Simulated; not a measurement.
**B on Cu(100): change of the work function**

How does B on the hollow site change the work function of Cu(100) as the layer fills?

Calculated with an electronic-structure code; plane-wave DFT, PBE, built-in PAW.

Report form: the programs' logs are mostly left out.

## (1) Set-up

The cell holds 4 atoms: 4 Cu. Cell: a = 2.553 Å, b = 2.553 Å, c = 23.415 Å, α = 90.0°, β = 90.0°, γ = 90.0°. Vacuum lies along c.

## (2) The clean slab

The bare slab comes first, as the zero from which every change is counted. The two lowest layers are held at bulk places and the upper ones relax. The dipole correction removes the false field that a one-sided slab makes across the periodic vacuum, so each face gets a flat vacuum level of its own.

input.yaml reads:

```yaml
crystal:
  lattice:
    - [2.5526554801, 0.0, 0.0]
    - [0.0, 2.5526554801, 0.0]
    - [0.0, 0.0, 23.415]
  atoms:
    - { symbol: Cu, position: [0.5, 0.5, 0.3843689942] }
    - { symbol: Cu, position: [0.0, 0.0, 0.4614563314] }
    - { symbol: Cu, position: [0.5, 0.5, 0.5385436686] }
    - { symbol: Cu, position: [0.0, 0.0, 0.6156310058] }
kpoints:
  mp_grid: { grid: [12, 12, 1] }
hamiltonian:
  xc: pbe
scf:
  occupations: { method: fermi_dirac, width: 0.1 }
  convergence: { dr2_threshold: 1.0e-08 }
efield:
  axis: 3
  dipole_correction: true
  ramp_position: 0.97
  ramp_width: 0.06
relax:
  f_tol: 0.02
  max_steps: 60
  constraints: [{ sites: [0, 1] }]
output:
  write_potential: true
  write_density: true
  volumetric_format: npy
```

Launch:

```
> dft run input.yaml --threads 4 --pin off --max-ram 16384MiB --backend cpu --events-out ev --progress --plain --runs-dir out
```

Run time: 22 s. Hardware: 4 threads of Arm Neoverse V2, shared host; peak memory 0.57 GiB; 72 s of CPU time.

Step by step:

```csv
step,energy less that of the first step (eV),largest force component (eV/Å)
1,0.0000,0.2181
2,-0.0019,0.1395
3,-0.0033,0.0021
```

Forces are held to the 8 operations that the run works with; a distortion that breaks them can't arise in this run.

The atoms that moved most (Å):

```csv
atom,dx,dy,dz,length
Cu3,0.000,0.000,0.031,0.031
```

This step gave:

* energy at zero smearing: -26499.4726 eV
* work function, upper face: 4.571 eV
* dipole along the normal: 4.05e-4 e·Å

Running mean over 1.805 Å of the planar mean; the ramp of the sawtooth is left out. Electron's electrostatic potential energy less the Fermi level against z:

z (Å), electron's electrostatic potential energy less the Fermi level (eV) and a bar from the least value:
```
      3.0       4.58 ##############################
      3.5       4.58 ##############################
      4.0       4.58 ##############################
      4.5       4.58 ##############################
      5.0       4.58 ##############################
      5.5       4.57 ##############################
      6.0       4.54 ##############################
      6.5       4.45 ##############################
      7.0       4.10 #############################
      7.5       2.70 ##########################
      8.0      -1.44 #################
      8.5      -6.20 ######
      9.0      -8.30 ##
      9.5      -8.63 #
     10.0      -8.72 #
     10.5      -8.78 
     11.0      -8.72 #
     11.5      -8.54 #
     12.0      -8.55 #
     12.5      -8.77 
     13.0      -8.94 
     13.5      -9.00 
     14.0      -8.80 
     14.5      -8.20 ##
     15.0      -5.53 ########
     15.5      -0.62 ###################
     16.0       3.08 ###########################
     16.5       4.18 #############################
     17.0       4.46 ##############################
     17.5       4.54 ##############################
     18.0       4.56 ##############################
     18.5       4.57 ##############################
     19.0       4.57 ##############################
     19.5       4.57 ##############################
     20.0       4.57 ##############################
```

The relaxation took 3 steps and lowered the energy by 0.0033 eV; the largest force on the free atoms ends at 0.0021 eV/Å.

The work function of the upper face is 4.57 eV.

## (3) The covered slab, k-mesh 4×4×1, coverage 0.111 ML

System of this step: Cu36B (B/Cu(100)). The cell holds 37 atoms: 36 Cu and 1 B. Cell: a = 7.658 Å, b = 7.658 Å, c = 24.719 Å, α = 90.0°, β = 90.0°, γ = 90.0°. Vacuum lies along c.

The clean slab as it ended is repeated in the plane and the adsorbate is set on one face; the cell's size fixes the coverage, and the k-mesh shrinks with it to keep the sampling density about even. Adsorbate and upper layers relax, since the dipole depends on the height.

input.yaml reads:

```yaml
crystal:
  lattice:
    - [7.6579664403, 0.0, 0.0]
    - [0.0, 7.6579664403, 0.0]
    - [0.0, 0.0, 24.7186270324]
  atoms:
    - { symbol: Cu, position: [0.1666666667, 0.1666666667, 0.3640978922] }
    - { symbol: Cu, position: [0.0, 0.0, 0.4371197472] }
    - { symbol: Cu, position: [0.1666666667, 0.1666666667, 0.5114090651] }
    - { symbol: Cu, position: [0.0, 0.0, 0.583283589] }
    - { symbol: Cu, position: [0.1666666667, 0.5, 0.3640978922] }
    - { symbol: Cu, position: [0.0, 0.3333333333, 0.4371197472] }
    - { symbol: Cu, position: [0.1666666667, 0.5, 0.5114090651] }
    - { symbol: Cu, position: [0.0, 0.3333333333, 0.583283589] }
[... 25 atom lines left out ...]
    - { symbol: Cu, position: [0.6666666667, 0.6666666667, 0.4371197472] }
    - { symbol: Cu, position: [0.8333333333, 0.8333333333, 0.5114090651] }
    - { symbol: Cu, position: [0.6666666667, 0.6666666667, 0.583283589] }
    - { symbol: B, position: [0.1666666667, 0.1666666667, 0.6359021078] }
kpoints:
  mp_grid: { grid: [4, 4, 1] }
hamiltonian:
  xc: pbe
scf:
  occupations: { method: fermi_dirac, width: 0.1 }
  convergence: { dr2_threshold: 1.0e-08 }
efield:
  axis: 3
  dipole_correction: true
  ramp_position: 0.97
  ramp_width: 0.06
relax:
  f_tol: 0.02
  max_steps: 60
  constraints:
    - { sites: [0, 1, 4, 5, 8, 9, 12, 13, 16, 17, 20, 21, 24, 25, 28, 29, 32, 33] }
output:
  write_potential: true
  write_density: true
  volumetric_format: npy
```

Run time: 25 min. Hardware: 4 threads; peak memory 11 GiB.

Step by step:

```
step  energy less that of the first step (eV)  largest force component (eV/Å)
   1                                   0.0000                          2.5759
   2                                  -0.4804                          1.9252
   3                                  -0.8300                          0.7752
   4                                  -0.9530                          0.3291
   5                                  -1.0113                          0.0783
   6                                  -1.0147                          0.0504
   7                                  -1.0163                          0.0072
```

Forces are held to the 8 operations that the run works with; a distortion that breaks them can't arise in this run.

The atoms that moved most (Å):

```csv
atom,dx,dy,dz,length
B37,0.000,0.000,-0.815,0.815
Cu4,-0.075,-0.075,0.086,0.136
Cu16,0.075,-0.075,0.086,0.136
Cu8,-0.075,0.075,0.086,0.136
Cu20,0.075,0.075,0.086,0.136
Cu3,0.000,0.000,0.016,0.016
Cu7,0.000,-0.006,-0.001,0.006
Cu15,-0.006,0.000,-0.001,0.006
```

The relaxed structure:

```xyz
37
Lattice="7.6580 0.0000 0.0000 0.0000 7.6580 0.0000 0.0000 0.0000 24.7186" Properties=species:S:1:pos:R:3
Cu    1.2763    1.2763    9.0000
Cu    0.0000    0.0000   10.8050
Cu    1.2763    1.2763   12.6572
Cu   -0.0747   -0.0747   14.5039
Cu    1.2763    3.8290    9.0000
Cu    0.0000    2.5527   10.8050
Cu    1.2763    3.8226   12.6408
Cu   -0.0747    2.6273   14.5039
Cu    1.2763    6.3816    9.0000
Cu    0.0000    5.1053   10.8050
Cu    1.2763    6.3880   12.6408
Cu   -0.0009    5.1053   14.4146
Cu    3.8290    1.2763    9.0000
Cu    2.5527    0.0000   10.8050
Cu    3.8226    1.2763   12.6408
Cu    2.6273   -0.0747   14.5039
Cu    3.8290    3.8290    9.0000
Cu    2.5527    2.5527   10.8050
Cu    3.8297    3.8297   12.6376
Cu    2.6273    2.6273   14.5039
Cu    3.8290    6.3816    9.0000
Cu    2.5527    5.1053   10.8050
Cu    3.8297    6.3809   12.6376
Cu    2.5535    5.1053   14.4146
Cu    6.3816    1.2763    9.0000
Cu    5.1053    0.0000   10.8050
Cu    6.3880    1.2763   12.6408
Cu    5.1053   -0.0009   14.4146
Cu    6.3816    3.8290    9.0000
Cu    5.1053    2.5527   10.8050
Cu    6.3809    3.8297   12.6376
Cu    5.1053    2.5535   14.4146
Cu    6.3816    6.3816    9.0000
Cu    5.1053    5.1053   10.8050
Cu    6.3809    6.3809   12.6376
Cu    5.1053    5.1053   14.4195
B     1.2763    1.2763   14.9035
```

This step gave:

```yaml
energy_at_zero_smearing: -238650.3220 eV
work_function_upper_face: 4.831 eV
work_function_lower_face: 4.560 eV
dipole_along_the_normal: -0.08779 e·Å
step_between_the_vacuum_levels: 0.2709 eV
```

Running mean over 1.805 Å of the planar mean; the ramp of the sawtooth is left out. Table of electron's electrostatic potential energy less the Fermi level by z:

```
z (Å)  electron's electrostatic potential energy less the Fermi level (eV)
  3.5                                                                 4.56
  4.0                                                                 4.56
  4.5                                                                 4.56
  5.0                                                                 4.56
  5.5                                                                 4.55
  6.0                                                                 4.52
  6.5                                                                 4.43
  7.0                                                                 4.09
  7.5                                                                 2.68
  8.0                                                                -1.44
  8.5                                                                -6.20
  9.0                                                                -8.30
  9.5                                                                -8.64
 10.0                                                                -8.72
 10.5                                                                -8.78
 11.0                                                                -8.73
 11.5                                                                -8.54
 12.0                                                                -8.55
 12.5                                                                -8.74
 13.0                                                                -8.77
 13.5                                                                -8.77
 14.0                                                                -9.02
 14.5                                                                -8.95
 15.0                                                                -6.57
 15.5                                                                -1.49
 16.0                                                                 2.83
 16.5                                                                 4.32
 17.0                                                                 4.69
 17.5                                                                 4.79
 18.0                                                                 4.82
 18.5                                                                 4.83
 19.0                                                                 4.83
 19.5                                                                 4.83
 20.0                                                                 4.83
 20.5                                                                 4.83
 21.0                                                                 4.83
 21.5                                                                 4.83
```

The relaxation took 7 steps and lowered the energy by 1.0 eV; the largest force on the free atoms ends at 0.0072 eV/Å.

The covered face has 4.83 eV, +0.26 eV against the clean one; the bare back face has moved by -0.02 eV, a measure of how thin the slab is.

## (4) The covered slab, k-mesh 6×6×1, coverage 0.25 ML

System of this step: Cu16B (B/Cu(100)). The cell holds 17 atoms: 16 Cu and 1 B. Its edges and angles: a = 5.105 Å, b = 5.105 Å, c = 24.719 Å, α = 90.0°, β = 90.0°, γ = 90.0°. Vacuum lies along c.

Another coverage, to see how the dipoles act on each other as their distance changes.

input.yaml reads:

```yaml
crystal:
  lattice:
    - [5.1053109602, 0.0, 0.0]
    - [0.0, 5.1053109602, 0.0]
    - [0.0, 0.0, 24.7186270324]
  atoms:
    - { symbol: Cu, position: [0.25, 0.25, 0.3640978922] }
    - { symbol: Cu, position: [0.0, 0.0, 0.4371197472] }
    - { symbol: Cu, position: [0.25, 0.25, 0.5114090651] }
    - { symbol: Cu, position: [0.0, 0.0, 0.583283589] }
    - { symbol: Cu, position: [0.25, 0.75, 0.3640978922] }
    - { symbol: Cu, position: [0.0, 0.5, 0.4371197472] }
    - { symbol: Cu, position: [0.25, 0.75, 0.5114090651] }
    - { symbol: Cu, position: [0.0, 0.5, 0.583283589] }
    - { symbol: Cu, position: [0.75, 0.25, 0.3640978922] }
    - { symbol: Cu, position: [0.5, 0.0, 0.4371197472] }
    - { symbol: Cu, position: [0.75, 0.25, 0.5114090651] }
    - { symbol: Cu, position: [0.5, 0.0, 0.583283589] }
    - { symbol: Cu, position: [0.75, 0.75, 0.3640978922] }
    - { symbol: Cu, position: [0.5, 0.5, 0.4371197472] }
    - { symbol: Cu, position: [0.75, 0.75, 0.5114090651] }
    - { symbol: Cu, position: [0.5, 0.5, 0.583283589] }
    - { symbol: B, position: [0.25, 0.25, 0.6359021078] }
kpoints:
  mp_grid: { grid: [6, 6, 1] }
hamiltonian:
  xc: pbe
scf:
  occupations: { method: fermi_dirac, width: 0.1 }
  convergence: { dr2_threshold: 1.0e-08 }
efield:
  axis: 3
  dipole_correction: true
  ramp_position: 0.97
  ramp_width: 0.06
relax:
  f_tol: 0.02
  max_steps: 60
  constraints: [{ sites: [0, 1, 4, 5, 8, 9, 12, 13] }]
output:
  dos: { projected: true, e_range: [-8, 4] }
  write_potential: true
  write_density: true
  volumetric_format: npy
  elf: true
```

It took 5.6 min on 4 threads; peak memory 3.1 GiB; 22 min of CPU time.

Relaxation path:

| step | energy less that of the first step (eV) | largest force component (eV/Å) |
| --- | --- | --- |
| 1 | 0.0000 | 2.5010 |
| 2 | -0.4562 | 1.9402 |
| 3 | -0.8129 | 0.8708 |
| 4 | -0.9613 | 0.3551 |
| 5 | -1.0289 | 0.1889 |
| 6 | -1.0363 | 0.0478 |
| 7 | -1.0370 | 0.0038 |

Forces are held to the 8 operations that the run works with; a distortion that breaks them can't arise in this run.

The atoms that moved most (Å):

```csv
atom,dx,dy,dz,length
B17,0.000,0.000,-0.829,0.829
Cu4,-0.066,-0.066,0.081,0.123
Cu12,0.066,-0.066,0.081,0.123
Cu8,-0.066,0.066,0.081,0.123
Cu16,0.066,0.066,0.081,0.123
Cu3,0.000,0.000,0.024,0.024
Cu7,0.000,0.000,-0.012,0.012
Cu11,0.000,0.000,-0.012,0.012
```

Final coordinates:

```xyz
17
Lattice="5.1053 0.0000 0.0000 0.0000 5.1053 0.0000 0.0000 0.0000 24.7186" Properties=species:S:1:pos:R:3
Cu    1.2763    1.2763    9.0000
Cu    0.0000    0.0000   10.8050
Cu    1.2763    1.2763   12.6651
Cu   -0.0656   -0.0656   14.4986
Cu    1.2763    3.8290    9.0000
Cu    0.0000    2.5527   10.8050
Cu    1.2763    3.8290   12.6293
Cu   -0.0656    2.6183   14.4986
Cu    3.8290    1.2763    9.0000
Cu    2.5527    0.0000   10.8050
Cu    3.8290    1.2763   12.6293
Cu    2.6183   -0.0656   14.4986
Cu    3.8290    3.8290    9.0000
Cu    2.5527    2.5527   10.8050
Cu    3.8290    3.8290   12.6385
Cu    2.6183    2.6183   14.4986
B     1.2763    1.2763   14.8893
```

Numbers from this step:

```
energy at zero smearing        : -106152.9491 eV
work function, upper face      : 5.112 eV
work function, lower face      : 4.574 eV
dipole along the normal        : -0.07751 e·Å
step between the vacuum levels : 0.5381 eV
```

The density of states has structure finer than the step of the table below, so its rows give means over 0.25 eV, whole bins alone (the curve runs from -8 to 1.98 eV). Peaks (eV: height): -3.790: 75.0, -2.620: 131, -2.380: 80.6, -2.200: 79.9, -1.950: 77.4, -1.740: 85.8, -1.530: 73.5.

Density of states against energy, zero at the Fermi level; means over each step:

energy (eV), density of states (states/eV a cell) and a bar:
```
    -7.75          2 
    -7.50          2 #
    -7.25          1 
    -7.00          1 
    -6.75          2 
    -6.50          3 #
    -6.25          4 #
    -6.00          3 #
    -5.75          3 #
    -5.50          6 ##
    -5.25          6 ##
    -5.00          9 ###
    -4.75         14 ######
    -4.50         17 #######
    -4.25         26 ###########
    -4.00         36 ###############
    -3.75         39 #################
    -3.50         36 ###############
    -3.25         47 ####################
    -3.00         53 #######################
    -2.75         59 #########################
    -2.50         59 #########################
    -2.25         61 ##########################
    -2.00         60 ##########################
    -1.75         70 ##############################
    -1.50         46 ####################
    -1.25         11 ####
    -1.00          9 ###
    -0.75          7 ###
    -0.50          6 ##
    -0.25          6 ##
     0.00          7 ##
     0.25          5 ##
     0.50          5 ##
     0.75          6 ##
     1.00          5 ##
     1.25          5 ##
     1.50          6 ##
     1.75          5 ##
```

Projected DOS per atom over height of the atomic layer and energy from the Fermi level. Layers: Cu4 Cu4 Cu4 Cu4B from below.

Ten even steps from '_' (0.05 states/eV) to '@' (5.61 states/eV), each cell a mean:
```
________
________
________
________
________
________
________
**--::__
@@**%%--
%%++++++
++++****
--==++==
::==--==
..==--::
__::....
______..
________
________
________
________
________
________
```
Columns: height of the atomic layer (Å) from 9 to 14.6; rows upwards: energy from the Fermi level (eV) from -7.96 to 1.95.

ELF in the ca plane at fractional y = 0.250, with atoms of Cu and B within 0.2 Å of it. It is the smooth field of the valence electrons, not physical close to the nuclei.

Values, 8 rows by 16 columns, each cell a mean:
```
0.07 0.17 0.19 0.23 0.24 0.22 0.19 0.23 0.27 0.20 0.04 0.00 0.00 0.00 0.00 0.00
0.07 0.16 0.54 0.20 0.23 0.28 0.46 0.20 0.21 0.10 0.02 0.00 0.00 0.00 0.00 0.00
0.07 0.16 0.40 0.20 0.24 0.24 0.35 0.21 0.22 0.12 0.02 0.00 0.00 0.00 0.00 0.00
0.07 0.19 0.20 0.25 0.23 0.24 0.20 0.25 0.33 0.26 0.05 0.00 0.00 0.00 0.00 0.00
0.07 0.17 0.19 0.23 0.23 0.22 0.19 0.36 0.65 0.52 0.11 0.01 0.00 0.00 0.00 0.00
0.07 0.16 0.54 0.20 0.23 0.26 0.47 0.37 0.26 0.56 0.14 0.01 0.00 0.00 0.00 0.00
0.07 0.16 0.40 0.20 0.23 0.23 0.36 0.39 0.45 0.57 0.13 0.01 0.00 0.00 0.00 0.00
0.07 0.19 0.20 0.25 0.23 0.24 0.20 0.32 0.57 0.45 0.09 0.01 0.00 0.00 0.00 0.00
```
Columns run along c (16.0 Å, from fractional 0.27 to 0.92 of the cell), rows up along a (5.1 Å). Atoms in or near the plane, at fractional coordinates: Cu at (0.36, 0.25), Cu at (0.51, 0.25), Cu at (0.36, 0.75), Cu at (0.51, 0.75), B at (0.60, 0.25).

Electrostatic potential energy in the ca plane at fractional y = 0.250, with atoms of Cu and B within 0.2 Å of it. With pseudopotentials it is smooth inside the atoms' cores, unlike the true potential.

Values in eV, 8 rows by 16 columns, each cell a mean:
```
  6   2 -12   1   2  -3  -9   3   4   6   7   7   7   7   7   7
  6  -6 -48  -9   4 -24 -41   2   5   6   7   7   7   7   7   7
  6  -4 -41  -6   4 -19 -34   2   5   6   7   7   7   7   7   7
  6   4  -3   2   2   1  -2   3   3   6   7   7   7   7   7   7
  6   2 -12   1   2  -3 -10   1  -4   5   7   7   7   7   7   7
  6  -7 -48  -9   4 -23 -43  -7 -42   0   7   7   7   7   7   7
  6  -4 -41  -6   4 -18 -36  -4 -31   2   7   7   7   7   7   7
  6   4  -3   2   2   1  -2   2   0   5   7   7   7   7   7   7
```
Columns run along c (16.0 Å, from fractional 0.27 to 0.92 of the cell; values clipped at the 3rd and 97th percentile), rows up along a (5.1 Å). Atoms in or near the plane, at fractional coordinates: Cu at (0.36, 0.25), Cu at (0.51, 0.25), Cu at (0.36, 0.75), Cu at (0.51, 0.75), B at (0.60, 0.25).

Valence density in the ca plane at fractional y = 0.250, with atoms of Cu and B within 0.2 Å of it. It is the smooth field of the valence electrons, not physical close to the nuclei.

Ten steps, logarithmic in the rise over the least value, from '0' (0 e/Å³) to '9' (38 e/Å³), each cell a mean:
```
00000111111111111110011000000000000000000000
00001254210000124421000000000000000000000000
00001598510000259851000000000000000000000000
00002699620000269962000000000000000000000000
00001477410000147741000000000000000000000000
00000122110110112211000000000000000000000000
00000011101111011110011100000000000000000000
00000111111110111111111110000000000000000000
00001254210000124531112210000000000000000000
00001598510000158952112111000000000000000000
00002699620000259962111111000000000000000000
00001477410000137741112211000000000000000000
00000122110100112211111110000000000000000000
00000011101111011110111100000000000000000000
```
Columns run along c (16.0 Å, from fractional 0.27 to 0.92 of the cell), rows up along a (5.1 Å). Atoms in or near the plane, at fractional coordinates: Cu at (0.36, 0.25), Cu at (0.51, 0.25), Cu at (0.36, 0.75), Cu at (0.51, 0.75), B at (0.60, 0.25).

The relaxation took 7 steps and lowered the energy by 1.0 eV; the largest force on the free atoms ends at 0.0038 eV/Å.

By hand: a sheet of dipoles makes a step −p/(ε₀A) in the electron's potential. With e/ε₀ = 180.95 V·Å, p = -0.07751 e·Å and A = 26.06 Å², that is −180.95 × (-0.07751) / 26.06 = +0.538 eV, and the two vacuum levels of the run differ by +0.538 eV.

The covered face has 5.11 eV, +0.54 eV against the clean one; the bare back face has moved by -0.01 eV, a measure of how thin the slab is.

(Continued in part 2 of 2.)

[Logs are printed without paths, hosts, clocks, repeated set-up lines and the standing remarks that a program may print on its own settings, such as how far it seeks lower states.]

[Hosts, paths, dates, database ids (printed as entryN), source tags and the programs' standing remarks are cut or masked in the printed files.]

[Maps of the electrostatic potential energy from the program leave out the sawtooth potential of an applied field or a dipole correction, so their vacuum need not be flat; planar profiles and work functions include it.]
